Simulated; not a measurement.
**NaCl (001) on Ir(100): work function and capacitance**

How does NaCl (001) on Ir(100) act as a gate dielectric or work-function layer?

Method: plane-wave DFT, PBE-D3(BJ), built-in PAW.

### Step 1. The starting structure

The cell holds 8 atoms: 8 Ir. Its edges and angles: a = 3.988 Å, b = 3.988 Å, c = 23.588 Å, α = 90.0°, β = 90.0°, γ = 90.0°. Vacuum lies along c.

As a file:

```cif
data_structure
_symmetry_space_group_name_H-M 'P 1'
_symmetry_Int_Tables_number 1
_cell_length_a 3.9881
_cell_length_b 3.9881
_cell_length_c 23.5883
_cell_angle_alpha 90.000
_cell_angle_beta 90.000
_cell_angle_gamma 90.000
_cell_volume 375.17
loop_
_atom_site_label
_atom_site_type_symbol
_atom_site_fract_x
_atom_site_fract_y
_atom_site_fract_z
_atom_site_occupancy
Ir1 Ir 0.00000 0.50000 0.38155 1
Ir2 Ir 0.50000 0.00000 0.38155 1
Ir3 Ir 0.00000 0.00000 0.46052 1
Ir4 Ir 0.50000 0.50000 0.46052 1
Ir5 Ir 0.00000 0.50000 0.53948 1
Ir6 Ir 0.50000 0.00000 0.53948 1
Ir7 Ir 0.00000 0.00000 0.61845 1
Ir8 Ir 0.50000 0.50000 0.61845 1
```

### Step 2. The bare metal

The metal alone, strained to the film's lattice, gives the work function from which the change is counted. The dipole correction removes the false field that a one-sided slab makes across the periodic vacuum, so each face gets a flat vacuum level of its own.

The input, input.yaml:

```yaml
crystal:
  lattice:
    - [3.98808225, 0.0, 0.0]
    - [0.0, 3.98808225, 0.0]
    - [0.0, 0.0, 23.5882545145]
  atoms:
    - { symbol: Ir, position: [0.0, 0.5, 0.3815458238] }
    - { symbol: Ir, position: [0.5, 0.0, 0.3815458238] }
    - { symbol: Ir, position: [0.0, 0.0, 0.4605152746] }
    - { symbol: Ir, position: [0.5, 0.5, 0.4605152746] }
    - { symbol: Ir, position: [0.0, 0.5, 0.5394847254] }
    - { symbol: Ir, position: [0.5, 0.0, 0.5394847254] }
    - { symbol: Ir, position: [0.0, 0.0, 0.6184541762] }
    - { symbol: Ir, position: [0.5, 0.5, 0.6184541762] }
kpoints:
  mp_grid: { grid: [8, 8, 1] }
hamiltonian:
  xc: pbe
  dispersion: d3bj
scf:
  occupations: { method: fermi_dirac, width: 0.1 }
  convergence: { dr2_threshold: 1.0e-09 }
efield:
  axis: 3
  dipole_correction: true
  ramp_position: 0.97
  ramp_width: 0.06
relax:
  f_tol: 0.01
  max_steps: 90
  constraints: [{ sites: [0, 1, 2, 3] }]
output:
  write_potential: true
  write_density: true
  volumetric_format: npy
```

The run is started by

```
> dft run input.yaml --threads 8 --pin off --max-ram 12288MiB --backend cpu --events-out ev --progress --plain --runs-dir out
```

Numbers of over 12 decimals in the logs are rounded to 6 here.

The program printed:

```text
Engine: dft, aarch64-unknown-linux-gnu
Pseudopotentials: kind: paw
Pseudopotential: Ir, paw, valence charge 17, recommended cutoff 420 eV (normal), Ir.paw
Functional definition: PBE
  parameter kappa = 0.804
  parameter beta = 0.066725
  exchange = pbe_x(kappa = kappa, mu = beta*pi^2/3)
  correlation = pbe_c(beta = beta)
Crystal: 8 atoms, lattice volume = 375.166 Å³
Basis set: ecut = 420 eV, 7375 PW (Γ), exchange–correlation on 54×54×320 points (8 copies of the dense FFT grid, shifted against one another)
Bands: 82, of which v1, the nominal top of the filled ones, is band 68 counted from 1 (67 counted from 0)
Symmetry: 16 space group operations
k-points: 15 of 64
Non-local potential: Ir, projectors of the file, l = 0: 3, l = 1: 2, l = 2: 2, l = 3: 1
PAW form: soft (Blöchl's): semilocal exchange-correlation on the pseudo side does not see the compensation charge
PAW one-centre angular grid: Ir, 590 points (default); XC on 64 Gauss nodes
Initial density: superposition of atomic densities (neutral atoms: chi_scale 0, normalization atom), corrected by the library's trained network
Initial wavefunctions: pseudopotential atomic-orbital guess
Functional: x = pbe(κ = 0.804, μ = 0.219515), c = pbe(β = 0.066725)
SCF iter   1: F=—  HF=-95480.200179 eV  |F-HF|=—  |Δ(HF+E_count)|=         —  Δρ=9.61e-3  dr2=2.55e0  ethr=1.77e-3  p=0.000 e·Å  D=2.89e-14 V/Å  ΔV_dip=-0.00 eV  dr2_dipole=4.45e-7  V_vac-E_F(+/−)=5.05/5.05 eV  ⟨swp⟩=8.0  Hψ=5240  notcnv=0  defer=3
efield: sawtooth ramp at fractional position 0.9700 (set: `efield.ramp_position`, or a place that a band, a saddle search or an elastic batch's reference lends), width 0.0600; the density the first Hamiltonian is built on has a dipole p = 0.000 e·Å; the dipole correction subtracts the counter field D = 2.89e-14 V/Å, which shifts the + side's vacuum level by -0.00 eV against the − side's; the planar-averaged density in the ramp window peaks in size at 9.0e-6 e/Å³
preconditioner: auto → LDOS  [metal: Δε(μ)=0.018 eV  Ē_g=5.493 eV  σ=0.100 eV  W_gap=0.05  n_scr=88 (ndim 8)  ℏωp=16.3 eV  f_vac=0.608  D(μ)=13.33/eV (n_scr^D=114)  β→1.0]
SCF iter   2: F=—  HF=-95480.128210 eV  |F-HF|=—  |Δ(HF+E_count)|=   7.20e-2  Δρ=4.20e-3  dr2=1.52e-1  ethr=1.77e-3  p=-0.000 e·Å  D=-8.72e-5 V/Å  ΔV_dip=0.00 eV  dr2_dipole=3.67e-6  V_vac-E_F(+/−)=5.41/5.40 eV  ⟨swp⟩=2.7  Hψ=1572  notcnv=0  defer=11
SCF iter   3: F=—  HF=-95480.122170 eV  |F-HF|=—  |Δ(HF+E_count)|=   6.04e-3  Δρ=2.07e-3  dr2=6.28e-2  ethr=1.12e-4  p=0.000 e·Å  D=5.22e-5 V/Å  ΔV_dip=-0.00 eV  dr2_dipole=1.05e-7  V_vac-E_F(+/−)=5.38/5.38 eV  ⟨swp⟩=2.9  Hψ=2634  notcnv=0  defer=11
SCF iter   4: F=—  HF=-95480.112255 eV  |F-HF|=—  |Δ(HF+E_count)|=   9.92e-3  Δρ=3.63e-4  dr2=6.02e-4  ethr=4.62e-5  p=-0.000 e·Å  D=-1.04e-5 V/Å  ΔV_dip=0.00 eV  dr2_dipole=7.78e-9  V_vac-E_F(+/−)=5.46/5.46 eV  ⟨swp⟩=2.0  Hψ=1853  notcnv=0  defer=11
SCF iter   5: F=—  HF=-95480.112389 eV  |F-HF|=—  |Δ(HF+E_count)|=   1.33e-4  Δρ=1.22e-4  dr2=1.81e-4  ethr=4.43e-7  p=0.000 e·Å  D=3.04e-6 V/Å  ΔV_dip=-0.00 eV  dr2_dipole=8.19e-9  V_vac-E_F(+/−)=5.48/5.48 eV  ⟨swp⟩=2.7  Hψ=2290  notcnv=0  defer=11
SCF iter   6: F=—  HF=-95480.112395 eV  |F-HF|=—  |Δ(HF+E_count)|=   6.38e-6  Δρ=7.79e-5  dr2=4.57e-5  ethr=1.33e-7  p=-0.000 e·Å  D=-2.40e-6 V/Å  ΔV_dip=0.00 eV  dr2_dipole=2.44e-10  V_vac-E_F(+/−)=5.49/5.49 eV  ⟨swp⟩=2.2  Hψ=1848  notcnv=0  defer=11
SCF iter   7: F=—  HF=-95480.112358 eV  |F-HF|=—  |Δ(HF+E_count)|=   3.74e-5  Δρ=1.79e-5  dr2=2.94e-6  ethr=3.36e-8  p=-0.000 e·Å  D=-5.51e-7 V/Å  ΔV_dip=0.00 eV  dr2_dipole=2.23e-10  V_vac-E_F(+/−)=5.50/5.50 eV  ⟨swp⟩=2.1  Hψ=1761  notcnv=0  defer=11
SCF iter   8: F=—  HF=-95480.112860 eV  |F-HF|=—  |Δ(HF+E_count)|=   5.02e-4  Δρ=3.89e-6  dr2=6.07e-8  ethr=2.16e-9  p=-0.000 e·Å  D=-1.07e-6 V/Å  ΔV_dip=0.00 eV  dr2_dipole=9.99e-11  V_vac-E_F(+/−)=5.50/5.50 eV  ⟨swp⟩=2.1  Hψ=1831  notcnv=0  defer=9
SCF iter   9: F=—  HF=-95480.112860 eV  |F-HF|=—  |Δ(HF+E_count)|=   2.15e-7  Δρ=1.18e-6  dr2=5.62e-9  ethr=4.47e-11  p=-0.000 e·Å  D=-8.24e-8 V/Å  ΔV_dip=0.00 eV  dr2_dipole=3.38e-12  V_vac-E_F(+/−)=5.50/5.50 eV  ⟨swp⟩=3.1  Hψ=2749  notcnv=0  defer=9
SCF iter  10: F=—  HF=-95480.112860 eV  |F-HF|=—  |Δ(HF+E_count)|=   1.80e-8  Δρ=4.39e-7  dr2=1.04e-9  ethr=1.00e-12  p=-0.000 e·Å  D=-2.92e-7 V/Å  ΔV_dip=0.00 eV  dr2_dipole=2.64e-12  V_vac-E_F(+/−)=5.50/5.50 eV  ⟨swp⟩=9.3  Hψ=8172  notcnv=0
SCF iter  11: F=-95480.112860 eV  HF=-95480.112860 eV  |F-HF|=3.20e-9  |Δ(HF+E_count)|=   1.83e-9  Δρ=1.27e-7  dr2=6.46e-11  ethr=1.00e-12  p=-0.000 e·Å  D=-2.00e-8 V/Å  ΔV_dip=0.00 eV  dr2_dipole=6.44e-13  V_vac-E_F(+/−)=5.50/5.50 eV  ⟨swp⟩=8.2  Hψ=7043  notcnv=0
SCF 1 converged in 11 iterations: F = -95480.112860 eV  dr2 = 6.46e-11
  greatest PAW one-centre occupation: 1.000 electrons in one spin orbital (limit 2), on the Ir atom at site 3 (counted from 0), in its partial waves of l = 0
relax step   1: F+E_penalty+E_count = -95480.11286022 eV  Δ(F+E_penalty+E_count) = +0.000e0 eV  max|allowed force component| = 1.029e0 eV/Å  Δτ_max = 0.0000 Å  (11 SCF iters, accepted)
Initial density: handed on by an earlier stage of this run
Initial wavefunctions: those handed on with the density
iter 1 solved again at ethr=3.01e-3 eV; its pass at ethr=3.10e-3 eV (dr2=4.10e0 eV) is discarded
SCF iter   1: F=—  HF=-95480.113761 eV  |F-HF|=—  |Δ(HF+E_count)|=         —  Δρ=1.19e-2  dr2=3.40e0  ethr=3.01e-3  p=-0.000 e·Å  D=-8.71e-7 V/Å  ΔV_dip=0.00 eV  dr2_dipole=9.94e-1  V_vac-E_F(+/−)=5.44/5.44 eV  ⟨swp⟩=1.0  Hψ=4574  notcnv=0  defer=8
efield: sawtooth ramp at fractional position 0.9700 (set: `efield.ramp_position`, or a place that a band, a saddle search or an elastic batch's reference lends), width 0.0600; the density the first Hamiltonian is built on has a dipole p = -0.000 e·Å; the dipole correction subtracts the counter field D = -8.71e-7 V/Å, which shifts the + side's vacuum level by +0.00 eV against the − side's; the planar-averaged density in the ramp window peaks in size at 2.3e-6 e/Å³
preconditioner: auto → LDOS  [metal: Δε(μ)=0.009 eV  Ē_g=5.826 eV  σ=0.100 eV  W_gap=0.02  n_scr=88 (ndim 8)  ℏωp=16.3 eV  f_vac=0.617  D(μ)=13.51/eV (n_scr^D=114)  β→1.0]
SCF iter   2: F=—  HF=-95480.048697 eV  |F-HF|=—  |Δ(HF+E_count)|=   6.51e-2  Δρ=4.22e-3  dr2=1.86e-1  ethr=2.50e-3  p=0.005 e·Å  D=2.61e-3 V/Å  ΔV_dip=-0.06 eV  dr2_dipole=1.98e-2  V_vac-E_F(+/−)=5.47/5.53 eV  ⟨swp⟩=2.2  Hψ=1731  notcnv=0  defer=8
[...]
SCF iter   9: F=—  HF=-95480.210797 eV  |F-HF|=—  |Δ(HF+E_count)|=   3.18e-7  Δρ=1.18e-6  dr2=2.71e-8  ethr=1.54e-11  p=-0.001 e·Å  D=-3.25e-4 V/Å  ΔV_dip=0.01 eV  dr2_dipole=1.46e-9  V_vac-E_F(+/−)=5.53/5.52 eV  ⟨swp⟩=3.3  Hψ=2648  notcnv=0  defer=10
SCF iter  10: F=—  HF=-95480.210797 eV  |F-HF|=—  |Δ(HF+E_count)|=   3.52e-8  Δρ=5.03e-7  dr2=2.29e-9  ethr=2.68e-12  p=-0.001 e·Å  D=-3.21e-4 V/Å  ΔV_dip=0.01 eV  dr2_dipole=1.13e-10  V_vac-E_F(+/−)=5.53/5.52 eV  ⟨swp⟩=3.1  Hψ=2626  notcnv=0  defer=10
SCF iter  11: F=-95480.210797 eV  HF=-95480.210797 eV  |F-HF|=2.52e-9  |Δ(HF+E_count)|=   2.53e-9  Δρ=1.52e-7  dr2=2.63e-10  ethr=1.00e-12  p=-0.001 e·Å  D=-3.20e-4 V/Å  ΔV_dip=0.01 eV  dr2_dipole=1.88e-11  V_vac-E_F(+/−)=5.53/5.52 eV  ⟨swp⟩=8.3  Hψ=7113  notcnv=0
SCF 3 converged in 11 iterations: F = -95480.210797 eV  dr2 = 2.63e-10
relax step   3: F+E_penalty+E_count = -95480.21079721 eV  Δ(F+E_penalty+E_count) = -9.794e-2 eV  max|allowed force component| = 2.651e-1 eV/Å  Δτ_max = 0.0731 Å  (11 SCF iters, accepted)
SCF iter   1: F=—  HF=-95480.215795 eV  |F-HF|=—  |Δ(HF+E_count)|=         —  Δρ=9.78e-4  dr2=1.46e-2  ethr=1.47e-4  p=-0.001 e·Å  D=-3.20e-4 V/Å  ΔV_dip=0.01 eV  dr2_dipole=3.98e-3  V_vac-E_F(+/−)=5.54/5.53 eV  ⟨swp⟩=2.1  Hψ=2237  notcnv=0  defer=10
efield: sawtooth ramp at fractional position 0.9700 (set: `efield.ramp_position`, or a place that a band, a saddle search or an elastic batch's reference lends), width 0.0600; the density the first Hamiltonian is built on has a dipole p = -0.001 e·Å; the dipole correction subtracts the counter field D = -3.20e-4 V/Å, which shifts the + side's vacuum level by +0.01 eV against the − side's; the planar-averaged density in the ramp window peaks in size at 3.4e-6 e/Å³
preconditioner: auto → LDOS  [metal: Δε(μ)=0.025 eV  Ē_g=5.666 eV  σ=0.100 eV  W_gap=0.06  n_scr=88 (ndim 8)  ℏωp=16.3 eV  f_vac=0.611  D(μ)=13.87/eV (n_scr^D=114)  β→1.0]
SCF iter   2: F=—  HF=-95480.215491 eV  |F-HF|=—  |Δ(HF+E_count)|=   3.04e-4  Δρ=4.39e-4  dr2=1.36e-3  ethr=1.08e-5  p=-0.001 e·Å  D=-4.18e-4 V/Å  ΔV_dip=0.01 eV  dr2_dipole=4.17e-5  V_vac-E_F(+/−)=5.53/5.52 eV  ⟨swp⟩=2.0  Hψ=1907  notcnv=0  defer=10
SCF iter   3: F=—  HF=-95480.215229 eV  |F-HF|=—  |Δ(HF+E_count)|=   2.62e-4  Δρ=2.01e-4  dr2=3.12e-4  ethr=9.99e-7  p=-0.000 e·Å  D=-1.94e-4 V/Å  ΔV_dip=0.00 eV  dr2_dipole=1.76e-5  V_vac-E_F(+/−)=5.52/5.52 eV  ⟨swp⟩=3.1  Hψ=2577  notcnv=0  defer=10
SCF iter   4: F=—  HF=-95480.215170 eV  |F-HF|=—  |Δ(HF+E_count)|=   5.87e-5  Δρ=2.92e-5  dr2=7.93e-6  ethr=2.30e-7  p=-0.000 e·Å  D=-2.11e-4 V/Å  ΔV_dip=0.00 eV  dr2_dipole=3.58e-7  V_vac-E_F(+/−)=5.52/5.52 eV  ⟨swp⟩=2.3  Hψ=1866  notcnv=0  defer=10
SCF iter   5: F=—  HF=-95480.215695 eV  |F-HF|=—  |Δ(HF+E_count)|=   5.24e-4  Δρ=1.29e-5  dr2=5.29e-7  ethr=5.83e-9  p=-0.000 e·Å  D=-1.70e-4 V/Å  ΔV_dip=0.00 eV  dr2_dipole=4.15e-8  V_vac-E_F(+/−)=5.52/5.52 eV  ⟨swp⟩=2.2  Hψ=1956  notcnv=0  defer=10
SCF iter   6: F=—  HF=-95480.215696 eV  |F-HF|=—  |Δ(HF+E_count)|=   1.14e-6  Δρ=3.75e-6  dr2=1.13e-7  ethr=3.89e-10  p=-0.000 e·Å  D=-1.38e-4 V/Å  ΔV_dip=0.00 eV  dr2_dipole=8.37e-9  V_vac-E_F(+/−)=5.52/5.52 eV  ⟨swp⟩=2.2  Hψ=1857  notcnv=0  defer=10
SCF iter   7: F=—  HF=-95480.215696 eV  |F-HF|=—  |Δ(HF+E_count)|=   1.08e-7  Δρ=1.19e-6  dr2=1.05e-8  ethr=8.28e-11  p=-0.000 e·Å  D=-1.21e-4 V/Å  ΔV_dip=0.00 eV  dr2_dipole=2.50e-10  V_vac-E_F(+/−)=5.52/5.52 eV  ⟨swp⟩=2.4  Hψ=1899  notcnv=0  defer=10
SCF iter   8: F=—  HF=-95480.215696 eV  |F-HF|=—  |Δ(HF+E_count)|=   3.43e-9  Δρ=4.14e-7  dr2=1.22e-9  ethr=1.00e-12  p=-0.000 e·Å  D=-1.15e-4 V/Å  ΔV_dip=0.00 eV  dr2_dipole=3.16e-11  V_vac-E_F(+/−)=5.52/5.52 eV  ⟨swp⟩=9.9  Hψ=8378  notcnv=0
SCF iter   9: F=-95480.215696 eV  HF=-95480.215696 eV  |F-HF|=1.38e-9  |Δ(HF+E_count)|=   7.99e-9  Δρ=1.13e-7  dr2=1.13e-10  ethr=1.00e-12  p=-0.000 e·Å  D=-1.14e-4 V/Å  ΔV_dip=0.00 eV  dr2_dipole=4.09e-12  V_vac-E_F(+/−)=5.52/5.52 eV  ⟨swp⟩=8.8  Hψ=7107  notcnv=0
SCF 4 converged in 9 iterations: F = -95480.215696 eV  dr2 = 1.13e-10
relax step   4: F+E_penalty+E_count = -95480.21569599 eV  Δ(F+E_penalty+E_count) = -4.899e-3 eV  max|allowed force component| = 7.050e-3 eV/Å  Δτ_max = 0.0130 Å  (9 SCF iters, accepted)
NSCF: frozen V_eff on 15 k-points
the band table was solved once a step of the walk had ended and its energy, with any forces and stress, was formed, with the checks that follow a solve (5968 applications of the Hamiltonian). They found nothing against the state; the energy, forces and stress were not computed again (output.eigenvalues in the input reference)
WARN: The output density's exchange-correlation potential varies sharply where the density is thin. Do not read a vacuum level from v_tot or v_xc, or from such a field of the output density. On a cell that repeats whose density bears no net charge and no dipole along the vacuum's axis use v_es (v_loc + v_h of the components); under efield.dipole_correction with no amplitude use v_es + v_field, which holds any externa [...]
SCF converged after 9 iterations
Free energy (F): -95480.215696 eV
Harris-Foulkes:  -95480.215696 eV  (|F-HF|=1.38e-9)
Internal energy: -95479.777062 eV  (E = F + TS)
E sigma→0 (E₀):  -95479.996379 eV
Entropy (-TS):   -0.438634 eV (-54.829 meV/atom)
Fermi energy:    3.888290 eV
Dipole field:    D = -0.000112 V/Å  (p = -0.000233 e·Å, saw-weighted, corrected)
Work function:   Φ+ = 5.5201 eV   Φ− = 5.5174 eV
Levels:          The Fermi level and band energies are counted from a zero that moves with the ramp; work functions are not
--- Per-component energies (eV) ---
  E_band       = -3548.950093
  E_kinetic    = 4960.606717
  E_local      = -207090.696599  (includes V_loc(G=0)·N_el)
  E_nonlocal   = 585.229572
  E_hartree    = 101116.115002
  E_xc         = -2129.600719
  E_vxc        = -2381.290815  (∫ρ·V_xc dr)
  E_paw        = -73787.016976  (= ΣΔE_a)
  E_vpaw       = -1855.025985  (= ΣTr[D̂ρ^β])
  E_aug_tail   = 0.000492  (compensation charges beyond the density's cutoff)
  E_efield     = 0.000000  (sawtooth field / dipole correction)
  E_vefield    = -0.000108  (∫n·V_field dr)
  E_ewald      = 80869.427918
  E_disp       = -3.842468  (pairwise vdW)
  E_smearing   = -0.438634  (= −TS)
  E_closure    = -0.000000  (closes the sum)
  Σ components = -95480.215696   (vs F -95480.215696, Δ=0.00e0)
--- Forces (eV/Å), atoms counted from 1 ---
  atom   1  Ir    -0.00000000     0.00000000     1.00077929
  atom   2  Ir    -0.00000000     0.00000000     1.00077929
  atom   3  Ir     0.00000000    -0.00000000    -1.01475401
  atom   4  Ir     0.00000000    -0.00000000    -1.01475401
  atom   5  Ir    -0.00000000     0.00000000     0.00705037
  atom   6  Ir    -0.00000000     0.00000000     0.00705037
  atom   7  Ir     0.00000000    -0.00000000     0.00692413
  atom   8  Ir     0.00000000     0.00000000     0.00692413
  max |Σ_I F_I| component: 4.35e-7 eV/Å
--- Band table (eV; the first three rows and the last of 15) ---
  k-point 0: bands = [... 64 lower, 4.1334, 4.3878, 4.3925, 4.4569, 4.4830, 4.7382, 4.7928, 4.9129, ... 10 higher]
  k-point 1: bands = [... 64 lower, 3.9223, 3.9582, 4.1716, 4.2239, 4.3268, 4.5729, 4.5762, 4.5928, ... 10 higher]
  k-point 2: bands = [... 64 lower, 3.4524, 3.6338, 3.6395, 3.6449, 3.9686, 4.0223, 4.0376, 4.4981, ... 10 higher]
  k-point 14: bands = [... 64 lower, 3.6944, 3.6944, 3.7727, 3.7727, 4.7813, 4.7813, 4.8077, 4.8077, ... 10 higher]
--- Relaxed structure (4 steps of the walk, 3 accepted, 0 SCFs on fresh bases) ---
  F+E_penalty+E_count = -95480.21569599 eV   max|allowed force component| = 7.050e-3 eV/Å
  atoms:
    - { symbol: Ir, position: [0.0, 0.5, 0.381546] }
    - { symbol: Ir, position: [0.5, 0.0, 0.381546] }
    - { symbol: Ir, position: [0.0, 0.0, 0.4605152746] }
    - { symbol: Ir, position: [0.5, 0.5, 0.4605152746] }
    - { symbol: Ir, position: [0, 0.5, 0.541071] }
    - { symbol: Ir, position: [0.5, 0, 0.541071] }
    - { symbol: Ir, position: [0, 0, 0.615669] }
    - { symbol: Ir, position: [0.5, 0.5, 0.615669] }
```

Wall time 48 s (8 threads of Arm Neoverse N1, shared host); peak memory 1.5 GiB.

Step by step:

```csv
step,energy less that of the first step (eV),largest force component (eV/Å)
1,0.0000,1.0289
2,0.0936,1.6456
3,-0.0979,0.2651
4,-0.1028,0.0070
```

Relaxation step 2 was tried and not accepted.

Forces are held to the 16 operations that the run works with; a distortion that breaks them can't arise in this run.

The atoms that moved most (Å):

```csv
atom,dx,dy,dz,length
Ir7,0.000,0.000,-0.066,0.066
Ir8,0.000,0.000,-0.066,0.066
Ir5,0.000,0.000,0.037,0.037
Ir6,0.000,0.000,0.037,0.037
```

Numbers from this step:

| Item | Value |
| --- | --- |
| energy at zero smearing | -95479.9964 eV |
| work function, upper face | 5.520 eV |
| dipole along the normal | -2.33e-4 e·Å |

Running mean over 1.863 and then 2.82 Å of the planar mean; the ramp of the sawtooth is left out. Table of electron's electrostatic potential energy less the Fermi level by z:

```csv
z (Å),electron's electrostatic potential energy less the Fermi level (eV)
3,5.52
4,5.52
5,5.50
6,5.22
7,2.60
8,-3.11
9,-8.96
10,-12.0
11,-12.3
12,-12.6
13,-12.9
14,-11.8
15,-6.68
16,-0.280
17,4.35
18,5.44
19,5.51
20,5.52
```

The relaxation took 4 steps and lowered the energy by 0.10 eV; the largest force on the free atoms ends at 0.0070 eV/Å.

The work function of the upper face is 5.52 eV.

(Part 1 of 5 ends here.)

[Logs are printed without paths, hosts, clocks, repeated set-up lines and the standing remarks that a program may print on its own settings, such as how far it seeks lower states.]

[Hosts, paths, dates, database ids (printed as entryN), source tags and the programs' standing remarks are cut or masked in the printed files.]

[Maps of the electrostatic potential energy from the program leave out the sawtooth potential of an applied field or a dipole correction, so their vacuum need not be flat; planar profiles and work functions include it.]
